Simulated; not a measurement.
# C on W(100): change of the work function, part 2 of 5

Wanted: Δφ(θ) for C/W(100), starting from the bridge site.

Plane-wave DFT, PBE, built-in PAW.

So far, work function, upper face (eV): step 2 (the clean slab) 4.14.

## (3) Adsorbate added, k-mesh 5×5×1, coverage 0.25 ML

System of this step: W20C (C/W(100)). The cell holds 21 atoms: 20 W and 1 C. Cell: a = 6.320 Å, b = 6.320 Å, c = 26.006 Å, α = 90.0°, β = 90.0°, γ = 90.0°. Vacuum lies along c.

The clean slab as it ended is repeated in the plane and the adsorbate is set on one face; the cell's size fixes the coverage, and the k-mesh shrinks with it to keep the sampling density about even. Adsorbate and upper layers relax, since the dipole depends on the height.

The input, input.yaml:

```yaml
crystal:
  lattice:
    - [6.32, 0.0, 0.0]
    - [0.0, 6.32, 0.0]
    - [0.0, 0.0, 26.0057763216]
  atoms:
    - { symbol: W, position: [0.0, 0.0, 0.3460769595] }
    - { symbol: W, position: [0.25, 0.25, 0.4068326924] }
    - { symbol: W, position: [0.0, 0.0, 0.4674707377] }
    - { symbol: W, position: [0.25, 0.25, 0.5306593944] }
    - { symbol: W, position: [0.0, 0.0, 0.5854810292] }
    - { symbol: W, position: [0.0, 0.5, 0.3460769595] }
    - { symbol: W, position: [0.25, 0.75, 0.4068326924] }
    - { symbol: W, position: [0.0, 0.5, 0.4674707377] }
    - { symbol: W, position: [0.25, 0.75, 0.5306593944] }
    - { symbol: W, position: [0.0, 0.5, 0.5854810292] }
    - { symbol: W, position: [0.5, 0.0, 0.3460769595] }
    - { symbol: W, position: [0.75, 0.25, 0.4068326924] }
    - { symbol: W, position: [0.5, 0.0, 0.4674707377] }
    - { symbol: W, position: [0.75, 0.25, 0.5306593944] }
    - { symbol: W, position: [0.5, 0.0, 0.5854810292] }
    - { symbol: W, position: [0.5, 0.5, 0.3460769595] }
    - { symbol: W, position: [0.75, 0.75, 0.4068326924] }
    - { symbol: W, position: [0.5, 0.5, 0.4674707377] }
    - { symbol: W, position: [0.75, 0.75, 0.5306593944] }
    - { symbol: W, position: [0.5, 0.5, 0.5854810292] }
    - { symbol: C, position: [0.25, 0.0, 0.6539230405] }
kpoints:
  mp_grid: { grid: [5, 5, 1] }
hamiltonian:
  xc: pbe
scf:
  occupations: { method: fermi_dirac, width: 0.1 }
  convergence: { dr2_threshold: 1.0e-08 }
efield:
  axis: 3
  dipole_correction: true
  ramp_position: 0.97
  ramp_width: 0.06
relax:
  f_tol: 0.02
  max_steps: 60
  constraints: [{ sites: [0, 1, 5, 6, 10, 11, 15, 16] }]
output:
  bader: true
  dos: { projected: true, e_range: [-8, 4] }
  write_potential: true
  write_density: true
  volumetric_format: npy
  elf: true
```

The run is started by

```
dft run input.yaml --threads 4 --pin off --max-ram 12288MiB --backend cpu --events-out ev --progress --plain --runs-dir out
```

Numbers of over 12 decimals in the logs are rounded to 6 here.

The program printed:

```text
[...]
Crystal: 21 atoms, lattice volume = 1038.733 Å³
Basis set: ecut = 420 eV, 20395 PW (Γ), exchange–correlation on 90×90×360 points (8 copies of the dense FFT grid, shifted against one another)
Bands: 171, of which v1, the nominal top of the filled ones, is band 142 counted from 1 (141 counted from 0)
Symmetry: 4 space group operations
[...]
k-points: 9 of 25
[...]
SCF iter   1: F=—  HF=-207924.477216 eV  |F-HF|=—  |Δ(HF+E_count)|=         —  Δρ=5.88e-3  dr2=1.51e0  ethr=1.77e-3  p=-0.245 e·Å  D=-4.27e-2 V/Å  ΔV_dip=1.11 eV  dr2_dipole=2.26e-1  V_vac-E_F(+/−)=5.46/4.35 eV  ⟨swp⟩=10.1  Hψ=7963  notcnv=0
[...]
SCF iter  10: F=-207924.367119 eV  HF=-207924.367119 eV  |F-HF|=5.18e-9  |Δ(HF+E_count)|=   5.70e-8  Δρ=4.45e-7  dr2=6.54e-9  ethr=3.52e-12  p=-0.234 e·Å  D=-4.08e-2 V/Å  ΔV_dip=1.06 eV  dr2_dipole=1.98e-11  V_vac-E_F(+/−)=5.32/4.26 eV  ⟨swp⟩=13.4  Hψ=11935  notcnv=0
SCF 1 converged in 10 iterations: F = -207924.367119 eV  dr2 = 6.54e-9
[...]
relax step   1: F+E_penalty+E_count = -207924.36711878 eV  Δ(F+E_penalty+E_count) = +0.000e0 eV  max|allowed force component| = 4.644e0 eV/Å  Δτ_max = 0.0000 Å  (10 SCF iters, accepted)
[...]
iter 1 solved again at ethr=8.40e-4 eV; its pass at ethr=3.10e-3 eV (dr2=2.39e0 eV) is discarded
[...]
SCF iter  10: F=-207926.136703 eV  HF=-207926.136703 eV  |F-HF|=1.16e-8  |Δ(HF+E_count)|=   5.64e-8  Δρ=4.78e-7  dr2=4.67e-9  ethr=3.52e-12  p=-0.186 e·Å  D=-3.24e-2 V/Å  ΔV_dip=0.84 eV  dr2_dipole=1.93e-11  V_vac-E_F(+/−)=5.09/4.25 eV  ⟨swp⟩=12.9  Hψ=12148  notcnv=0
SCF 2 converged in 10 iterations: F = -207926.136703 eV  dr2 = 4.67e-9
[...]
relax step   2: F+E_penalty+E_count = -207926.13670275 eV  Δ(F+E_penalty+E_count) = -1.770e0 eV  max|allowed force component| = 3.213e0 eV/Å  Δτ_max = 0.1949 Å  (10 SCF iters, accepted)
[...]
SCF iter  11: F=-207926.243609 eV  HF=-207926.243609 eV  |F-HF|=7.86e-10  |Δ(HF+E_count)|=   1.02e-8  Δρ=2.86e-7  dr2=3.01e-9  ethr=3.52e-12  p=-0.092 e·Å  D=-1.60e-2 V/Å  ΔV_dip=0.42 eV  dr2_dipole=3.28e-10  V_vac-E_F(+/−)=4.66/4.25 eV  ⟨swp⟩=11.2  Hψ=10955  notcnv=0
SCF 3 converged in 11 iterations: F = -207926.243609 eV  dr2 = 3.01e-9
relax step   3: F+E_penalty+E_count = -207926.24360867 eV  Δ(F+E_penalty+E_count) = -1.069e-1 eV  max|allowed force component| = 4.598e0 eV/Å  Δτ_max = 0.1949 Å  (11 SCF iters, accepted)
[... from here on, the SCF cycles and remarks between the steps are left out ...]
relax step   4: F+E_penalty+E_count = -207926.64641872 eV  Δ(F+E_penalty+E_count) = -4.028e-1 eV  max|allowed force component| = 3.068e-1 eV/Å  Δτ_max = 0.0877 Å  (10 SCF iters, accepted)
relax step   5: F+E_penalty+E_count = -207926.64463945 eV  Δ(F+E_penalty+E_count) = +1.779e-3 eV  max|allowed force component| = 5.005e-1 eV/Å  Δτ_max = 0.0508 Å  (10 SCF iters, rejected (line search))
relax step   6: F+E_penalty+E_count = -207926.66915396 eV  Δ(F+E_penalty+E_count) = -2.274e-2 eV  max|allowed force component| = 1.292e-1 eV/Å  Δτ_max = 0.0246 Å  (10 SCF iters, accepted)
relax step   7: F+E_penalty+E_count = -207926.67908220 eV  Δ(F+E_penalty+E_count) = -9.928e-3 eV  max|allowed force component| = 6.150e-2 eV/Å  Δτ_max = 0.0522 Å  (9 SCF iters, accepted)
relax step   8: F+E_penalty+E_count = -207926.68480212 eV  Δ(F+E_penalty+E_count) = -5.720e-3 eV  max|allowed force component| = 1.053e-1 eV/Å  Δτ_max = 0.0613 Å  (9 SCF iters, accepted)
relax step   9: F+E_penalty+E_count = -207926.67853445 eV  Δ(F+E_penalty+E_count) = +6.268e-3 eV  max|allowed force component| = 2.373e-1 eV/Å  Δτ_max = 0.0561 Å  (9 SCF iters, rejected (line search))
relax step  10: F+E_penalty+E_count = -207926.68608324 eV  Δ(F+E_penalty+E_count) = -1.281e-3 eV  max|allowed force component| = 2.635e-2 eV/Å  Δτ_max = 0.0208 Å  (9 SCF iters, accepted)
SCF iter   1: F=—  HF=-207926.687016 eV  |F-HF|=—  |Δ(HF+E_count)|=         —  Δρ=3.14e-4  dr2=2.83e-3  ethr=7.94e-6  p=-0.140 e·Å  D=-2.45e-2 V/Å  ΔV_dip=0.64 eV  dr2_dipole=5.66e-4  V_vac-E_F(+/−)=4.89/4.25 eV  ⟨swp⟩=2.0  Hψ=2451  notcnv=0
[...]
SCF iter   7: F=-207926.686391 eV  HF=-207926.686391 eV  |F-HF|=4.77e-9  |Δ(HF+E_count)|=   1.02e-7  Δρ=5.31e-7  dr2=7.29e-9  ethr=3.52e-12  p=-0.139 e·Å  D=-2.43e-2 V/Å  ΔV_dip=0.63 eV  dr2_dipole=1.27e-9  V_vac-E_F(+/−)=4.89/4.25 eV  ⟨swp⟩=9.2  Hψ=11967  notcnv=0
SCF 11 converged in 7 iterations: F = -207926.686391 eV  dr2 = 7.29e-9
relax step  11: F+E_penalty+E_count = -207926.68639147 eV  Δ(F+E_penalty+E_count) = -3.082e-4 eV  max|allowed force component| = 5.417e-3 eV/Å  Δτ_max = 0.0060 Å  (7 SCF iters, accepted)
NSCF: frozen V_eff on 9 k-points
[...]
SCF converged after 7 iterations
Free energy (F): -207926.686391 eV
[...]
Internal energy: -207926.032524 eV  (E = F + TS)
E sigma→0 (E₀):  -207926.359458 eV
Entropy (-TS):   -0.653868 eV (-31.137 meV/atom)
Fermi energy:    3.882326 eV
Dipole field:    D = -0.024320 V/Å  (p = -0.139608 e·Å, saw-weighted, corrected)
Work function:   Φ+ = 4.8865 eV   Φ− = 4.2541 eV
[...]
--- Forces (eV/Å), atoms counted from 1 ---
  atom   1  W      0.01070170     0.00000000     1.32775149
  atom   2  W     -0.00000000     0.03693534    -1.30157220
  atom   3  W      0.00413143     0.00000000    -0.00009795
  atom   4  W      0.00000000    -0.00436898     0.00385925
  atom   5  W     -0.00541715     0.00000000     0.00027776
  atom   6  W      0.02006253     0.00000000     1.33892349
  atom   7  W     -0.00000000    -0.03693534    -1.30157220
  atom   8  W      0.00356890     0.00000000    -0.00099191
  atom   9  W     -0.00000000     0.00436898     0.00385925
  atom  10  W      0.00383270     0.00000000    -0.00299671
  atom  11  W     -0.01070170     0.00000000     1.32775149
  atom  12  W     -0.00000000    -0.07045424    -1.36252579
  atom  13  W     -0.00413143     0.00000000    -0.00009795
  atom  14  W     -0.00000000    -0.00400318    -0.00304168
  atom  15  W      0.00541715     0.00000000     0.00027776
  atom  16  W     -0.02006253     0.00000000     1.33892349
  atom  17  W     -0.00000000     0.07045424    -1.36252579
  atom  18  W     -0.00356890     0.00000000    -0.00099191
  atom  19  W      0.00000000     0.00400318    -0.00304168
  atom  20  W     -0.00383270     0.00000000    -0.00299671
  atom  21  C      0.00000000     0.00000000     0.00085576
  max |Σ_I F_I| component: 2.73e-5 eV/Å
--- Band table (eV; the first three rows and the last of 9) ---
  k-point 0: bands = [... 138 lower, 3.6417, 3.7116, 3.7363, 3.9639, 4.0359, 4.1638, 4.1939, 4.4552, ... 25 higher]
  k-point 1: bands = [... 138 lower, 3.6942, 3.7046, 3.8613, 3.9038, 4.1428, 4.1601, 4.2752, 4.3972, ... 25 higher]
  k-point 2: bands = [... 138 lower, 3.4668, 3.8047, 3.9035, 3.9291, 4.1370, 4.1918, 4.2994, 4.3136, ... 25 higher]
  k-point 8: bands = [... 138 lower, 3.5406, 3.5510, 3.6316, 3.6495, 3.7080, 3.7660, 3.9295, 3.9481, ... 25 higher]
--- Relaxed structure (11 steps of the walk, 9 accepted, 0 SCFs on fresh bases) ---
  F+E_penalty+E_count = -207926.68639147 eV   max|allowed force component| = 5.417e-3 eV/Å
  atoms:
    - { symbol: W, position: [0.0, 0.0, 0.3460769595] }
    - { symbol: W, position: [0.250000, 0.250000, 0.4068326924] }
    - { symbol: W, position: [0.00203003, 0.0, 0.467860] }
    - { symbol: W, position: [0.250000, 0.252059, 0.530254] }
    - { symbol: W, position: [0.027863, 0.0, 0.592410] }
    - { symbol: W, position: [0.0, 0.500000, 0.3460769595] }
    - { symbol: W, position: [0.250000, 0.75, 0.4068326924] }
    - { symbol: W, position: [-0.00167618, 0.500000, 0.467574] }
    - { symbol: W, position: [0.250000, 0.747941, 0.530254] }
    - { symbol: W, position: [-0.027039, 0.500000, 0.585815] }
    - { symbol: W, position: [0.500000, 0.0, 0.3460769595] }
    - { symbol: W, position: [0.75, 0.250000, 0.4068326924] }
    - { symbol: W, position: [0.497970, 0.0, 0.467860] }
    - { symbol: W, position: [0.75, 0.248862, 0.529708] }
    - { symbol: W, position: [0.472137, 0.0, 0.592410] }
    - { symbol: W, position: [0.500000, 0.500000, 0.3460769595] }
    - { symbol: W, position: [0.75, 0.75, 0.4068326924] }
    - { symbol: W, position: [0.501676, 0.500000, 0.467574] }
    - { symbol: W, position: [0.75, 0.751138, 0.529708] }
    - { symbol: W, position: [0.527039, 0.500000, 0.585815] }
    - { symbol: C, position: [0.250000, 0.0, 0.643263] }
--- Bader charges: 21 sites ---
  site symbol  charge [e]  shift [e]
     0      W     -0.0857     0.0000
     1      W      0.0628     0.0000
     2      W      0.0265     0.0000
     3      W      0.0609     0.0000
     4      W      0.4579     0.0009
     5      W     -0.0899     0.0000
     6      W      0.0628     0.0000
     7      W      0.0676     0.0000
     8      W      0.0609     0.0000
     9      W     -0.0210     0.0001
    10      W     -0.0857     0.0000
    11      W      0.0599     0.0000
    12      W      0.0265     0.0000
    13      W     -0.0278     0.0001
    14      W      0.4578     0.0009
    15      W     -0.0899     0.0000
    16      W      0.0599     0.0000
    17      W      0.0677     0.0000
    18      W     -0.0278     0.0001
    19      W     -0.0210     0.0001
    20      C     -1.0224     0.0018
  estimated error of the sums over rays = 7.8e-4 e
```

It took 13 min on 4 threads of Arm Neoverse V1, shared host; peak memory 4.1 GiB.

Relaxation path:

```csv
step,energy less that of the first step (eV),largest force component (eV/Å)
1,0.0000,4.6442
2,-1.7696,3.2133
3,-1.8765,4.5985
4,-2.2793,0.3068
5,-2.2775,0.5005
6,-2.3020,0.1292
7,-2.3120,0.0615
8,-2.3177,0.1053
9,-2.3114,0.2373
10,-2.3190,0.0263
11,-2.3193,0.0054
```

Relaxation steps 5, 9 were tried and not accepted.

Forces are held to the 4 operations that the run works with; a distortion that breaks them can't arise in this run.

The atoms that moved most (Å):

```csv
atom,dx,dy,dz,length
C21,0.000,0.000,-0.277,0.277
W5,0.176,0.000,0.180,0.252
W15,-0.176,0.000,0.180,0.252
W20,0.171,0.000,0.009,0.171
W10,-0.171,0.000,0.009,0.171
W14,0.000,-0.007,-0.025,0.026
W19,0.000,0.007,-0.025,0.026
W4,0.000,0.013,-0.011,0.017
```

Final coordinates:

```cif
data_structure
_symmetry_space_group_name_H-M 'P 1'
_symmetry_Int_Tables_number 1
_cell_length_a 6.3200
_cell_length_b 6.3200
_cell_length_c 26.0058
_cell_angle_alpha 90.000
_cell_angle_beta 90.000
_cell_angle_gamma 90.000
_cell_volume 1038.73
loop_
_atom_site_label
_atom_site_type_symbol
_atom_site_fract_x
_atom_site_fract_y
_atom_site_fract_z
_atom_site_occupancy
W1 W 0.00000 0.00000 0.34608 1
W2 W 0.25000 0.25000 0.40683 1
W3 W 0.00203 0.00000 0.46786 1
W4 W 0.25000 0.25206 0.53025 1
W5 W 0.02786 0.00000 0.59241 1
W6 W 0.00000 0.50000 0.34608 1
W7 W 0.25000 0.75000 0.40683 1
W8 W 0.99832 0.50000 0.46757 1
W9 W 0.25000 0.74794 0.53025 1
W10 W 0.97296 0.50000 0.58581 1
W11 W 0.50000 0.00000 0.34608 1
W12 W 0.75000 0.25000 0.40683 1
W13 W 0.49797 0.00000 0.46786 1
W14 W 0.75000 0.24886 0.52971 1
W15 W 0.47214 0.00000 0.59241 1
W16 W 0.50000 0.50000 0.34608 1
W17 W 0.75000 0.75000 0.40683 1
W18 W 0.50168 0.50000 0.46757 1
W19 W 0.75000 0.75114 0.52971 1
W20 W 0.52704 0.50000 0.58581 1
C21 C 0.25000 0.00000 0.64326 1
```

This step gave:

```
energy at zero smearing        : -207926.3595 eV
work function, upper face      : 4.887 eV
work function, lower face      : 4.254 eV
dipole along the normal        : -0.1396 e·Å
step between the vacuum levels : 0.6325 eV
```

Running mean over 1.58 Å of the planar mean; the ramp of the sawtooth is left out. The electron's electrostatic potential energy less the Fermi level by z:

```csv
z (Å),electron's electrostatic potential energy less the Fermi level (eV)
3.5,4.25
4.0,4.25
4.5,4.25
5.0,4.24
5.5,4.22
6.0,4.16
6.5,3.98
7.0,3.42
7.5,1.72
8.0,-2.54
8.5,-7.94
9.0,-11.3
9.5,-12.1
10.0,-12.3
10.5,-12.5
11.0,-12.6
11.5,-12.6
12.0,-12.6
12.5,-12.4
13.0,-12.2
13.5,-12.4
14.0,-12.7
14.5,-12.8
15.0,-12.4
15.5,-10.7
16.0,-6.70
16.5,-1.65
17.0,1.80
17.5,3.54
18.0,4.50
18.5,4.80
19.0,4.86
19.5,4.88
20.0,4.88
20.5,4.89
21.0,4.89
21.5,4.89
22.0,4.89
22.5,4.89
```

The density of states has structure finer than the step of the table below, so its rows give means over 0.25 eV, whole bins alone (the curve runs from -8 to 1.98 eV). Peaks (eV: height): -4.090: 38.0, -3.040: 72.1, -2.980: 53.8, -2.920: 44.6, -2.530: 37.8, -2.200: 36.8, -0.120: 38.2.

Table of density of states by energy, zero at the Fermi level; means over each step:

```csv
energy (eV),density of states (states/eV a cell)
-7.75,2.17
-7.50,0.952
-7.25,0.647
-7.00,1.36
-6.75,4.33
-6.50,2.60
-6.25,5.63
-6.00,5.21
-5.75,7.13
-5.50,11.3
-5.25,11.1
-5.00,19.0
-4.75,11.8
-4.50,12.7
-4.25,21.4
-4.00,28.1
-3.75,18.0
-3.50,12.8
-3.25,15.2
-3.00,36.8
-2.75,25.5
-2.50,32.6
-2.25,27.4
-2.00,23.1
-1.75,24.3
-1.50,23.2
-1.25,21.2
-1.00,16.0
-0.75,16.7
-0.50,19.9
-0.25,18.5
0.00,22.6
0.25,16.4
0.50,17.9
0.75,19.3
1.00,20.1
1.25,23.0
1.50,27.1
1.75,25.7
```

Projected DOS per atom over height of the atomic layer and energy from the Fermi level. Layers: W4 W4 W4 W4 W4 C from below.

Ten even steps from '_' (0.01 states/eV) to '@' (2.27 states/eV), each cell a mean:
```
##++++++==..
##--==--==..
++::--::++..
++..::..**..
@@..::..==..
%%::..::==..
==::..--==--
++--====++--
++==++====--
**++++++**==
++##****++==
::====++==::
::==------::
++**==++++::
..::----::__
..--++==..__
__::--::____
__......____
____________
____________
____________
____________
```
Columns: height of the atomic layer (Å) from 9 to 16.7 (not evenly spaced); rows upwards: energy from the Fermi level (eV) from -7.96 to 1.95.

Valence density in the ca plane at fractional y = 0.000, with atoms of W and C within 0.2 Å of it. It is the smooth field of the valence electrons, not physical close to the nuclei.

Ten even steps from '0' (0.0 e/Å³) to '9' (5.0 e/Å³), each cell a mean:
```
15997200027995100016973000000000000000000000
02553100013542000001220000000000000000000000
00111000000110000000000000000000000000000000
00000000000000000000000000000000000000000000
00000000000000000000000000000000000000000000
00111000000110000000000000000000000000000000
02553100013552000002321000000000000000000000
15997200027995100027983000000000000000000000
16998200028996100039895100000000000000000000
04885100015884100028995100000000000000000000
01221000001221000013542211000000000000000000
00000000000000000001112332000000000000000000
00000000000000000000012332000000000000000000
00000000000000000001112332000000000000000000
01231000001321000013552211000000000000000000
04885100015984100028995100000000000000000000
16988200028896100039895100000000000000000000
```
Columns run along c (16.0 Å, from fractional 0.31 to 0.93 of the cell), rows up along a (6.3 Å). Atoms in or near the plane, at fractional coordinates: W at (0.35, 0.00), W at (0.47, 0.00), W at (0.59, 0.03), W at (0.35, 0.50), W at (0.47, 0.50), W at (0.59, 0.47), C at (0.64, 0.25).

ELF in the ca plane at fractional y = 0.000, with atoms of W and C within 0.2 Å of it. It is the smooth field of the valence electrons, not physical close to the nuclei.

Values, 9 rows by 16 columns, each cell a mean:
```
0.47 0.51 0.36 0.39 0.54 0.34 0.33 0.57 0.22 0.10 0.04 0.00 0.00 0.00 0.00 0.00
0.28 0.32 0.43 0.38 0.28 0.46 0.44 0.26 0.14 0.05 0.01 0.00 0.00 0.00 0.00 0.00
0.31 0.35 0.42 0.41 0.32 0.47 0.48 0.31 0.16 0.05 0.01 0.00 0.00 0.00 0.00 0.00
0.42 0.49 0.39 0.37 0.51 0.37 0.33 0.47 0.17 0.07 0.03 0.00 0.00 0.00 0.00 0.00
0.48 0.44 0.31 0.41 0.43 0.30 0.36 0.43 0.38 0.44 0.17 0.01 0.00 0.00 0.00 0.00
0.34 0.41 0.42 0.35 0.41 0.38 0.35 0.50 0.64 0.83 0.36 0.03 0.00 0.00 0.00 0.00
0.34 0.38 0.41 0.44 0.34 0.42 0.43 0.38 0.51 0.72 0.42 0.04 0.00 0.00 0.00 0.00
0.29 0.34 0.43 0.35 0.32 0.40 0.36 0.43 0.67 0.83 0.38 0.03 0.00 0.00 0.00 0.00
0.48 0.47 0.32 0.41 0.47 0.31 0.36 0.41 0.43 0.57 0.22 0.02 0.00 0.00 0.00 0.00
```
Columns run along c (16.0 Å, from fractional 0.31 to 0.93 of the cell), rows up along a (6.3 Å). Atoms in or near the plane, at fractional coordinates: W at (0.35, 0.00), W at (0.47, 0.00), W at (0.59, 0.03), W at (0.35, 0.50), W at (0.47, 0.50), W at (0.59, 0.47), C at (0.64, 0.25).

Electrostatic potential energy in the ca plane at fractional y = 0.000, with atoms of W and C within 0.2 Å of it. With pseudopotentials it is smooth inside the atoms' cores, unlike the true potential.

Ten even steps from '0' (-63 eV) to '9' (9 eV), each cell a mean:
```
62001589852003799862014799999999999999999999
85335799975336899986557899999999999999999999
98778999988778999998888999999999999999999999
99999999999999999999999999999999999999999999
99999999999999999999999999999999999999999999
98778899988778999998888999999999999999999999
85334799975336899986557899999999999999999999
62001589851003799862014799999999999999999999
62001589851002689840002799999999999999999999
74113689863114799851003799999999999999999999
87556899986557899974336778999999999999999999
99888999998888999988777325999999999999999999
99999999999999999998886103899999999999999999
98888999998888999987777325999999999999999999
87556899986557899874236779999999999999999999
74113689863014799851003799999999999999999999
62001589851002689840002799999999999999999999
```
Columns run along c (16.0 Å, from fractional 0.31 to 0.93 of the cell; values clipped at the 3rd and 97th percentile), rows up along a (6.3 Å). Atoms in or near the plane, at fractional coordinates: W at (0.35, 0.00), W at (0.47, 0.00), W at (0.59, 0.03), W at (0.35, 0.50), W at (0.47, 0.50), W at (0.59, 0.47), C at (0.64, 0.25).

The relaxation took 11 steps and lowered the energy by 2.3 eV; the largest force on the free atoms ends at 0.0054 eV/Å.

By hand: a sheet of dipoles makes a step −p/(ε₀A) in the electron's potential. With e/ε₀ = 180.95 V·Å, p = -0.1396 e·Å and A = 39.94 Å², that is −180.95 × (-0.1396) / 39.94 = +0.632 eV, and the two vacuum levels of the run differ by +0.632 eV.

The covered face has 4.89 eV, +0.75 eV against the clean one; the bare back face has moved by +0.00 eV, a measure of how thin the slab is.

(Continued in part 3 of 5.)

[Logs are printed without paths, hosts, clocks, repeated set-up lines and the standing remarks that a program may print on its own settings, such as how far it seeks lower states.]

[Hosts, paths, dates, database ids (printed as entryN), source tags and the programs' standing remarks are cut or masked in the printed files.]

[Maps of the electrostatic potential energy from the program leave out the sawtooth potential of an applied field or a dipole correction, so their vacuum need not be flat; planar profiles and work functions include it.]

[The density of states shown here was stored with 400 of the rows of the run's finer table, so its peaks can read low, often by over a quarter, or be missed, and its means over a window can be off by a tenth or more.]
